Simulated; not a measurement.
## N on Ru(0001): change of the work function

Aim: the work function of Ru(0001) at several coverages of N (fcc site), and the dipole that each adsorbate carries.

Program: an electronic-structure code. Level of theory: plane-wave DFT, PBE, built-in PAW. Results are calculated unless marked as measured.

Most raw output is cut from this account.

## 1. Starting point

The cell holds 4 atoms: 4 Ru. Cell: a = 2.700 Å, b = 2.700 Å, c = 24.415 Å, α = 90.0°, β = 90.0°, γ = 60.0°. Vacuum lies along c.

## 2. The clean slab

The bare slab comes first, as the zero from which every change is counted. The two lowest layers are held at bulk places and the upper ones relax. The dipole correction removes the false field that a one-sided slab makes across the periodic vacuum, so each face gets a flat vacuum level of its own.

input.yaml

```yaml
crystal:
  lattice:
    - [2.7, 0.0, 0.0]
    - [1.35, 2.3382685902, 0.0]
    - [0.0, 0.0, 24.4152]
  atoms:
    - { symbol: Ru, position: [0.6666666667, 0.6666666667, 0.3686228251] }
    - { symbol: Ru, position: [0.0, 0.0, 0.4562076084] }
    - { symbol: Ru, position: [0.6666666667, 0.6666666667, 0.5437923916] }
    - { symbol: Ru, position: [0.0, 0.0, 0.6313771749] }
kpoints:
  mp_grid: { grid: [12, 12, 1] }
hamiltonian:
  xc: pbe
scf:
  occupations: { method: fermi_dirac, width: 0.1 }
  convergence: { dr2_threshold: 1.0e-08 }
efield:
  axis: 3
  dipole_correction: true
  ramp_position: 0.97
  ramp_width: 0.06
relax:
  f_tol: 0.02
  max_steps: 60
  constraints: [{ sites: [0, 1] }]
output:
  write_potential: true
  write_density: true
  volumetric_format: npy
```

Run with:

```
$ dft run input.yaml --threads 4 --pin off --max-ram 16384MiB --backend cpu --events-out ev --progress --plain --runs-dir out
```

Run time: 8.8 s. Hardware: 4 threads of Arm Neoverse V1, shared host; peak memory 0.46 GiB.

Step by step:

| step | energy less that of the first step (eV) | largest force component (eV/Å) |
| --- | --- | --- |
| 1 | 0.0000 | 0.5365 |
| 2 | -0.0100 | 0.2640 |
| 3 | -0.0132 | 0.0173 |

The run keeps the 6 symmetry operations that it works with, so distortions that break them were not tested.

The atoms that moved most (Å):

| atom | dx | dy | dz | length |
| --- | --- | --- | --- | --- |
| Ru4 | 0.000 | 0.000 | -0.034 | 0.034 |
| Ru3 | 0.000 | 0.000 | 0.019 | 0.019 |

Final coordinates:

```cif
data_structure
_symmetry_space_group_name_H-M 'P 1'
_symmetry_Int_Tables_number 1
_cell_length_a 2.7000
_cell_length_b 2.7000
_cell_length_c 24.4152
_cell_angle_alpha 90.000
_cell_angle_beta 90.000
_cell_angle_gamma 60.000
_cell_volume 154.14
loop_
_atom_site_label
_atom_site_type_symbol
_atom_site_fract_x
_atom_site_fract_y
_atom_site_fract_z
_atom_site_occupancy
Ru1 Ru 0.66667 0.66667 0.36862 1
Ru2 Ru 0.00000 0.00000 0.45621 1
Ru3 Ru 0.66667 0.66667 0.54459 1
Ru4 Ru 0.00000 0.00000 0.62999 1
```

Numbers from this step:

```
energy at zero smearing        : -23512.6524 eV
work function, upper face      : 5.046 eV
work function, lower face      : 5.075 eV
dipole along the normal        : 0.001038 e·Å
step between the vacuum levels : -0.02975 eV
```

Running mean over 2.138 Å of the planar mean; the ramp of the sawtooth is left out. The electron's electrostatic potential energy less the Fermi level by z:

z (Å), electron's electrostatic potential energy less the Fermi level (eV) and a bar from the least value:
```
      3.0        5.1 ##############################
      3.5        5.1 ##############################
      4.0        5.1 ##############################
      4.5        5.1 ##############################
      5.0        5.1 ##############################
      5.5        5.0 ##############################
      6.0        5.0 ##############################
      6.5        4.8 ##############################
      7.0        3.9 ############################
      7.5        0.7 ########################
      8.0       -6.3 #############
      8.5      -12.3 #####
      9.0      -14.2 ##
      9.5      -14.5 #
     10.0      -14.6 #
     10.5      -14.7 #
     11.0      -14.8 #
     11.5      -14.8 #
     12.0      -14.6 #
     12.5      -14.7 #
     13.0      -14.9 #
     13.5      -15.0 #
     14.0      -15.4 
     14.5      -15.4 
     15.0      -14.8 #
     15.5      -14.1 ##
     16.0      -11.4 ######
     16.5       -4.5 ################
     17.0        1.8 #########################
     17.5        4.2 #############################
     18.0        4.8 ##############################
     18.5        5.0 ##############################
     19.0        5.0 ##############################
     19.5        5.0 ##############################
     20.0        5.0 ##############################
     20.5        5.0 ##############################
     21.0        5.0 ##############################
```

The relaxation took 3 steps and lowered the energy by 0.013 eV; the largest force on the free atoms ends at 0.017 eV/Å.

The work function of the upper face is 5.05 eV.

## 3. Adsorbate added, k-mesh 4×4×1, coverage 0.111 ML

System of this step: N/Ru(0001). The cell holds 37 atoms: 36 Ru and 1 N. Its edges and angles: a = 8.100 Å, b = 8.100 Å, c = 25.983 Å, α = 90.0°, β = 90.0°, γ = 60.0°. Vacuum lies along c.

The clean slab as it ended is repeated in the plane and the adsorbate is set on one face; the cell's size fixes the coverage, and the k-mesh shrinks with it to keep the sampling density about even. Adsorbate and upper layers relax, since the dipole depends on the height.

input.yaml

```yaml
crystal:
  lattice:
    - [8.1, 0.0, 0.0]
    - [4.05, 7.0148057706, 0.0]
    - [0.0, 0.0, 25.9830787764]
  atoms:
    - { symbol: Ru, position: [0.2222222222, 0.2222222222, 0.3463792754] }
    - { symbol: Ru, position: [0.0, 0.0, 0.4286789913] }
    - { symbol: Ru, position: [0.2222222222, 0.2222222222, 0.511724914] }
    - { symbol: Ru, position: [0.0, 0.0, 0.5919740069] }
    - { symbol: Ru, position: [0.2222222222, 0.5555555556, 0.3463792754] }
    - { symbol: Ru, position: [0.0, 0.3333333333, 0.4286789913] }
    - { symbol: Ru, position: [0.2222222222, 0.5555555556, 0.511724914] }
    - { symbol: Ru, position: [0.0, 0.3333333333, 0.5919740069] }
[... 24 atom lines left out ...]
    - { symbol: Ru, position: [0.8888888889, 0.8888888889, 0.3463792754] }
    - { symbol: Ru, position: [0.6666666667, 0.6666666667, 0.4286789913] }
    - { symbol: Ru, position: [0.8888888889, 0.8888888889, 0.511724914] }
    - { symbol: Ru, position: [0.6666666667, 0.6666666667, 0.5919740069] }
    - { symbol: "N", position: [0.1111111111, 0.1111111111, 0.6536207246] }
kpoints:
  mp_grid: { grid: [4, 4, 1] }
hamiltonian:
  xc: pbe
scf:
  occupations: { method: fermi_dirac, width: 0.1 }
  convergence: { dr2_threshold: 1.0e-08 }
efield:
  axis: 3
  dipole_correction: true
  ramp_position: 0.97
  ramp_width: 0.06
relax:
  f_tol: 0.02
  max_steps: 60
  constraints:
    - { sites: [0, 1, 4, 5, 8, 9, 12, 13, 16, 17, 20, 21, 24, 25, 28, 29, 32, 33] }
output:
  write_potential: true
  write_density: true
  volumetric_format: npy
```

Wall time 11 min (4 threads); peak memory 8.7 GiB.

This run has no spin polarisation although its electron count is odd.

Step by step:

| step | energy less that of the first step (eV) | largest force component (eV/Å) |
| --- | --- | --- |
| 1 | 0.0000 | 4.1320 |
| 2 | -1.1306 | 1.9603 |
| 3 | -1.3249 | 0.7071 |
| 4 | -1.3605 | 0.0841 |
| 5 | -1.3638 | 0.0500 |
| 6 | -1.3639 | 0.0065 |

Forces are held to the 6 operations that the run works with; a distortion that breaks them can't arise in this run.

The atoms that moved most (Å):

| atom | dx | dy | dz | length |
| --- | --- | --- | --- | --- |
| N37 | 0.000 | 0.000 | -0.417 | 0.417 |
| Ru4 | -0.039 | -0.022 | 0.116 | 0.124 |
| Ru16 | 0.039 | -0.022 | 0.116 | 0.124 |
| Ru8 | 0.000 | 0.045 | 0.116 | 0.124 |
| Ru24 | 0.000 | -0.052 | -0.015 | 0.054 |
| Ru32 | -0.045 | 0.026 | -0.015 | 0.054 |
| Ru20 | 0.045 | 0.026 | -0.015 | 0.054 |
| Ru23 | 0.002 | -0.001 | -0.020 | 0.020 |

The relaxed structure:

```cif
data_structure
_symmetry_space_group_name_H-M 'P 1'
_symmetry_Int_Tables_number 1
_cell_length_a 8.1000
_cell_length_b 8.1000
_cell_length_c 25.9831
_cell_angle_alpha 90.000
_cell_angle_beta 90.000
_cell_angle_gamma 60.000
_cell_volume 1476.36
loop_
_atom_site_label
_atom_site_type_symbol
_atom_site_fract_x
_atom_site_fract_y
_atom_site_fract_z
_atom_site_occupancy
Ru1 Ru 0.22222 0.22222 0.34638 1
Ru2 Ru 0.00000 0.00000 0.42868 1
Ru3 Ru 0.22173 0.22173 0.51140 1
Ru4 Ru 0.99682 0.99682 0.59645 1
Ru5 Ru 0.22222 0.55556 0.34638 1
Ru6 Ru 0.00000 0.33333 0.42868 1
Ru7 Ru 0.22100 0.55617 0.51140 1
Ru8 Ru 0.99682 0.33968 0.59645 1
Ru9 Ru 0.22222 0.88889 0.34638 1
Ru10 Ru 0.00000 0.66667 0.42868 1
Ru11 Ru 0.22173 0.88987 0.51140 1
Ru12 Ru 0.00087 0.66623 0.59129 1
Ru13 Ru 0.55556 0.22222 0.34638 1
Ru14 Ru 0.33333 0.00000 0.42868 1
Ru15 Ru 0.55617 0.22100 0.51140 1
Ru16 Ru 0.33968 0.99682 0.59645 1
Ru17 Ru 0.55556 0.55556 0.34638 1
Ru18 Ru 0.33333 0.33333 0.42868 1
Ru19 Ru 0.55617 0.55617 0.51140 1
Ru20 Ru 0.33707 0.33707 0.59141 1
Ru21 Ru 0.55556 0.88889 0.34638 1
Ru22 Ru 0.33333 0.66667 0.42868 1
Ru23 Ru 0.55586 0.88874 0.51095 1
Ru24 Ru 0.33707 0.65919 0.59141 1
Ru25 Ru 0.88889 0.22222 0.34638 1
Ru26 Ru 0.66667 0.00000 0.42868 1
Ru27 Ru 0.88987 0.22173 0.51140 1
Ru28 Ru 0.66623 0.00087 0.59129 1
Ru29 Ru 0.88889 0.55556 0.34638 1
Ru30 Ru 0.66667 0.33333 0.42868 1
Ru31 Ru 0.88874 0.55586 0.51095 1
Ru32 Ru 0.65919 0.33707 0.59141 1
Ru33 Ru 0.88889 0.88889 0.34638 1
Ru34 Ru 0.66667 0.66667 0.42868 1
Ru35 Ru 0.88874 0.88874 0.51095 1
Ru36 Ru 0.66623 0.66623 0.59129 1
N37 N 0.11111 0.11111 0.63756 1
```

This step gave:

```yaml
energy_at_zero_smearing: -211998.2931 eV
work_function_upper_face: 5.193 eV
work_function_lower_face: 5.074 eV
dipole_along_the_normal: -0.03739 e·Å
step_between_the_vacuum_levels: 0.1191 eV
```

Running mean over 2.138 Å of the planar mean; the ramp of the sawtooth is left out. Electron's electrostatic potential energy less the Fermi level against z:

| z (Å) | electron's electrostatic potential energy less the Fermi level (eV) |
| --- | --- |
| 3.5 | 5.07 |
| 4.0 | 5.07 |
| 4.5 | 5.07 |
| 5.0 | 5.07 |
| 5.5 | 5.05 |
| 6.0 | 4.98 |
| 6.5 | 4.76 |
| 7.0 | 3.93 |
| 7.5 | 0.768 |
| 8.0 | -6.26 |
| 8.5 | -12.4 |
| 9.0 | -14.2 |
| 9.5 | -14.5 |
| 10.0 | -14.7 |
| 10.5 | -14.8 |
| 11.0 | -14.8 |
| 11.5 | -14.9 |
| 12.0 | -14.8 |
| 12.5 | -14.8 |
| 13.0 | -14.9 |
| 13.5 | -14.9 |
| 14.0 | -15.0 |
| 14.5 | -14.9 |
| 15.0 | -14.7 |
| 15.5 | -14.5 |
| 16.0 | -12.2 |
| 16.5 | -5.50 |
| 17.0 | 1.06 |
| 17.5 | 3.85 |
| 18.0 | 4.82 |
| 18.5 | 5.11 |
| 19.0 | 5.17 |
| 19.5 | 5.19 |
| 20.0 | 5.19 |
| 20.5 | 5.19 |
| 21.0 | 5.19 |
| 21.5 | 5.19 |
| 22.0 | 5.19 |
| 22.5 | 5.19 |

The relaxation took 6 steps and lowered the energy by 1.4 eV; the largest force on the free atoms ends at 0.0065 eV/Å.

The covered face has 5.19 eV, +0.15 eV against the clean one; the bare back face has moved by -0.00 eV, a measure of how thin the slab is.

## 4. Adsorbate added, k-mesh 6×6×1, coverage 0.25 ML

System of this step: N/Ru(0001). The cell holds 17 atoms: 16 Ru and 1 N. Cell: a = 5.400 Å, b = 5.400 Å, c = 25.983 Å, α = 90.0°, β = 90.0°, γ = 60.0°. Vacuum lies along c.

Another coverage, to see how the dipoles act on each other as their distance changes.

input.yaml

```yaml
crystal:
  lattice:
    - [5.4, 0.0, 0.0]
    - [2.7, 4.6765371804, 0.0]
    - [0.0, 0.0, 25.9830787764]
  atoms:
    - { symbol: Ru, position: [0.3333333333, 0.3333333333, 0.3463792754] }
    - { symbol: Ru, position: [0.0, 0.0, 0.4286789913] }
    - { symbol: Ru, position: [0.3333333333, 0.3333333333, 0.511724914] }
    - { symbol: Ru, position: [0.0, 0.0, 0.5919740069] }
    - { symbol: Ru, position: [0.3333333333, 0.8333333333, 0.3463792754] }
    - { symbol: Ru, position: [0.0, 0.5, 0.4286789913] }
    - { symbol: Ru, position: [0.3333333333, 0.8333333333, 0.511724914] }
    - { symbol: Ru, position: [0.0, 0.5, 0.5919740069] }
    - { symbol: Ru, position: [0.8333333333, 0.3333333333, 0.3463792754] }
    - { symbol: Ru, position: [0.5, 0.0, 0.4286789913] }
    - { symbol: Ru, position: [0.8333333333, 0.3333333333, 0.511724914] }
    - { symbol: Ru, position: [0.5, 0.0, 0.5919740069] }
    - { symbol: Ru, position: [0.8333333333, 0.8333333333, 0.3463792754] }
    - { symbol: Ru, position: [0.5, 0.5, 0.4286789913] }
    - { symbol: Ru, position: [0.8333333333, 0.8333333333, 0.511724914] }
    - { symbol: Ru, position: [0.5, 0.5, 0.5919740069] }
    - { symbol: "N", position: [0.1666666667, 0.1666666667, 0.6536207246] }
kpoints:
  mp_grid: { grid: [6, 6, 1] }
hamiltonian:
  xc: pbe
scf:
  occupations: { method: fermi_dirac, width: 0.1 }
  convergence: { dr2_threshold: 1.0e-08 }
efield:
  axis: 3
  dipole_correction: true
  ramp_position: 0.97
  ramp_width: 0.06
relax:
  f_tol: 0.02
  max_steps: 60
  constraints: [{ sites: [0, 1, 4, 5, 8, 9, 12, 13] }]
output:
  dos: { projected: true, e_range: [-8, 4] }
  write_potential: true
  write_density: true
  volumetric_format: npy
  elf: true
```

Elapsed: 2.6 min, on 4 threads; peak memory 2.5 GiB; 10 min of CPU time.

Step by step:

| step | energy less that of the first step (eV) | largest force component (eV/Å) |
| --- | --- | --- |
| 1 | 0.0000 | 4.0719 |
| 2 | -0.9810 | 1.9836 |
| 3 | -1.1496 | 0.7133 |
| 4 | -1.1898 | 0.2607 |
| 5 | -1.2131 | 0.2645 |
| 6 | -1.2150 | 0.1731 |
| 7 | -1.2178 | 0.0044 |

The run keeps the 6 symmetry operations that it works with, so distortions that break them were not tested.

The atoms that moved most (Å):

| atom | dx | dy | dz | length |
| --- | --- | --- | --- | --- |
| N17 | 0.000 | 0.000 | -0.436 | 0.436 |
| Ru8 | 0.000 | 0.055 | 0.098 | 0.112 |
| Ru12 | 0.047 | -0.027 | 0.098 | 0.112 |
| Ru4 | -0.047 | -0.027 | 0.098 | 0.112 |
| Ru15 | 0.000 | 0.000 | -0.041 | 0.041 |
| Ru16 | 0.000 | 0.000 | -0.026 | 0.026 |
| Ru11 | 0.004 | -0.003 | -0.008 | 0.010 |
| Ru7 | 0.000 | 0.005 | -0.008 | 0.010 |

Final coordinates:

```
Ru N
1.0
     5.40000    0.00000    0.00000
     2.70000    4.67654    0.00000
     0.00000    0.00000   25.98308
Ru N
16 1
Cartesian
  2.7000 1.5588 9.0000
  0.0000 0.0000 11.1384
  2.6956 1.5563 13.2878
  -0.0474 -0.0274 15.4791
  4.0500 3.8971 9.0000
  1.3500 2.3383 11.1384
  4.0500 3.9022 13.2878
  1.3500 2.3930 15.4791
  5.4000 1.5588 9.0000
  2.7000 0.0000 11.1384
  5.4044 1.5563 13.2878
  2.7474 -0.0274 15.4791
  6.7500 3.8971 9.0000
  4.0500 2.3383 11.1384
  6.7500 3.8971 13.2549
  4.0500 2.3383 15.3548
  1.3500 0.7794 16.5471
```

This step gave:

```yaml
energy_at_zero_smearing: -94434.8615 eV
work_function_upper_face: 5.369 eV
work_function_lower_face: 5.062 eV
dipole_along_the_normal: -0.04293 e·Å
step_between_the_vacuum_levels: 0.3076 eV
```

The density of states has structure finer than the step of the table below, so its rows give means over 0.25 eV, whole bins alone (the curve runs from -8 to 1.98 eV). Peaks (eV: height): -3.580: 38.1, -3.400: 48.0, -2.920: 41.0, -1.890: 44.4, -1.710: 53.8, 0.000: 51.0, 0.960: 44.1.

The density of states by energy, zero at the Fermi level; means over each step:

energy (eV), density of states (states/eV a cell) and a bar:
```
    -7.75        0.0 
    -7.50        0.2 
    -7.25        0.9 #
    -7.00        1.0 #
    -6.75        1.3 #
    -6.50        1.9 ##
    -6.25        7.9 ########
    -6.00       10.9 ###########
    -5.75       17.0 #################
    -5.50       22.0 ######################
    -5.25       25.5 ##########################
    -5.00       16.8 #################
    -4.75       17.7 ##################
    -4.50       21.5 ######################
    -4.25       23.6 ########################
    -4.00       19.9 ####################
    -3.75       15.8 ################
    -3.50       21.4 ######################
    -3.25       15.7 ################
    -3.00       20.7 #####################
    -2.75       27.4 ############################
    -2.50       25.7 ##########################
    -2.25       25.2 ##########################
    -2.00       29.5 ##############################
    -1.75       27.6 ############################
    -1.50       24.5 #########################
    -1.25       18.8 ###################
    -1.00       18.4 ###################
    -0.75       19.1 ###################
    -0.50       16.5 #################
    -0.25       18.9 ###################
     0.00       20.7 #####################
     0.25       20.7 #####################
     0.50       21.2 ######################
     0.75       22.9 #######################
     1.00       26.2 ###########################
     1.25       25.9 ##########################
     1.50       22.7 #######################
     1.75       12.8 #############
```

Projected DOS per atom over height of the atomic layer and energy from the Fermi level. Layers: Ru4 Ru4 Ru4 Ru4 N from below.

Values in states/eV, 22 rows by 5 columns, each cell a mean:
```
0.78 0.73 0.79 0.67 0.48
1.29 1.92 1.68 1.10 0.30
1.69 1.48 1.42 1.30 0.38
1.47 1.20 1.27 1.29 0.46
1.31 0.82 0.87 1.37 0.36
1.47 0.72 0.88 1.35 0.32
1.44 0.86 0.92 1.13 0.48
1.71 1.15 1.17 1.54 0.30
2.44 1.42 1.32 1.52 0.33
1.75 1.54 1.50 1.57 0.34
1.65 1.58 1.75 1.61 0.34
0.76 1.03 1.01 1.05 0.24
1.12 1.05 1.13 0.91 0.36
1.33 1.44 1.52 1.18 0.47
1.19 1.26 1.17 1.24 0.72
0.89 1.69 1.41 0.87 1.18
0.62 1.82 1.67 1.01 1.67
0.20 0.95 0.99 0.73 1.12
0.03 0.15 0.23 0.33 0.60
0.02 0.11 0.11 0.03 0.03
0.02 0.07 0.07 0.01 0.01
0.00 0.00 0.00 0.00 0.00
```
Columns: height of the atomic layer (Å) from 9 to 16.5 (not evenly spaced); rows upwards: energy from the Fermi level (eV) from -7.96 to 1.95.

Electrostatic potential energy in the ca plane at fractional y = 0.000, with atoms of Ru within 0.2 Å of it. With pseudopotentials it is smooth inside the atoms' cores, unlike the true potential.

Ten even steps from '0' (-83 eV) to '9' (10 eV), each cell a mean:
```
99999972003899999962003799999999999999999999
99888986446898889985336899999999999999999999
98668998889987678998889999999999999999999999
98667999999987668999889999999999999999999999
98778998668998778987668999999999999999999999
99999984114899899973014899999999999999999999
99999961002799999961002799999999999999999999
99999972003899999972004899999999999999999999
99888986446898889986457899999999999999999999
98668998889997668999888999999999999999999999
98667999999987668999999999999999999999999999
98778998678998778998778999999999999999999999
99999984114899899984125899999999999999999999
99999961002799999961002799999999999999999999
```
Columns run along c (16.0 Å, from fractional 0.31 to 0.92 of the cell; values clipped at the 3rd and 97th percentile), rows up along a (5.4 Å). Atoms in or near the plane, at fractional coordinates: Ru at (0.43, 0.00), Ru at (0.60, 0.99), Ru at (0.43, 0.50), Ru at (0.60, 0.51).

ELF in the ca plane at fractional y = 0.000, with atoms of Ru within 0.2 Å of it. It is the smooth field of the valence electrons, not physical close to the nuclei.

Ten even steps from '0' (0.00) to '9' (0.75), each cell a mean:
```
44433348778333334348678311000000000000000000
33333335774333333335775211000000000000000000
24553333333334553333443332100000000000000000
24654333333334653333444332100000000000000000
23443333553333433334554221100000000000000000
33333337886333333347887311000000000000000000
44444358558434334358568311000000000000000000
44433348778334334347777322200000000000000000
33333335775333333335664466420000000000000000
23553333333333553333235898631000000000000000
24654333333324663233236999631000000000000000
23443333553333443333434687520000000000000000
33333337886333333447885344310000000000000000
44444358558434334358568311100000000000000000
```
Columns run along c (16.0 Å, from fractional 0.31 to 0.92 of the cell), rows up along a (5.4 Å). Atoms in or near the plane, at fractional coordinates: Ru at (0.43, 0.00), Ru at (0.60, 0.99), Ru at (0.43, 0.50), Ru at (0.60, 0.51).

Valence density in the ca plane at fractional y = 0.000, with atoms of Ru within 0.2 Å of it. It is the smooth field of the valence electrons, not physical close to the nuclei.

Ten steps, logarithmic in the rise over the least value, from '0' (0.00 × 1e0 e/Å³) to '9' (9.53 × 1e0 e/Å³), each cell a mean:
```
22333358998433333358998420000000000000000000
23443346775333443346875310000000000000000000
24554333443335654334443210000000000000000000
24664333333335664333433210000000000000000000
24554334664334543335664210000000000000000000
23333347987433333357997410000000000000000000
12333358998533333368998420000000000000000000
22333358998433333358997421000000000000000000
23443346775333443346775432000000000000000000
24554333443334654333444432100000000000000000
24665333333335664323334442100000000000000000
24554334654334553334554432100000000000000000
23333347887433333347886421000000000000000000
12333358998533333368998421000000000000000000
```
Columns run along c (16.0 Å, from fractional 0.31 to 0.92 of the cell), rows up along a (5.4 Å). Atoms in or near the plane, at fractional coordinates: Ru at (0.43, 0.00), Ru at (0.60, 0.99), Ru at (0.43, 0.50), Ru at (0.60, 0.51).

The relaxation took 7 steps and lowered the energy by 1.2 eV; the largest force on the free atoms ends at 0.0044 eV/Å.

By hand: a sheet of dipoles makes a step −p/(ε₀A) in the electron's potential. With e/ε₀ = 180.95 V·Å, p = -0.04293 e·Å and A = 25.25 Å², that is −180.95 × (-0.04293) / 25.25 = +0.308 eV, and the two vacuum levels of the run differ by +0.308 eV.

The covered face has 5.37 eV, +0.32 eV against the clean one; the bare back face has moved by -0.01 eV, a measure of how thin the slab is.

(Part 1 of 2 ends here.)

[Logs are printed without paths, hosts, clocks, repeated set-up lines and the standing remarks that a program may print on its own settings, such as how far it seeks lower states.]

[Hosts, paths, dates, database ids (printed as entryN), source tags and the programs' standing remarks are cut or masked in the printed files.]

[Maps of the electrostatic potential energy from the program leave out the sawtooth potential of an applied field or a dipole correction, so their vacuum need not be flat; planar profiles and work functions include it.]

[The density of states shown here was stored with 400 of the rows of the run's finer table, so its peaks can read low, often by over a quarter, or be missed, and its means over a window can be off by a tenth or more.]
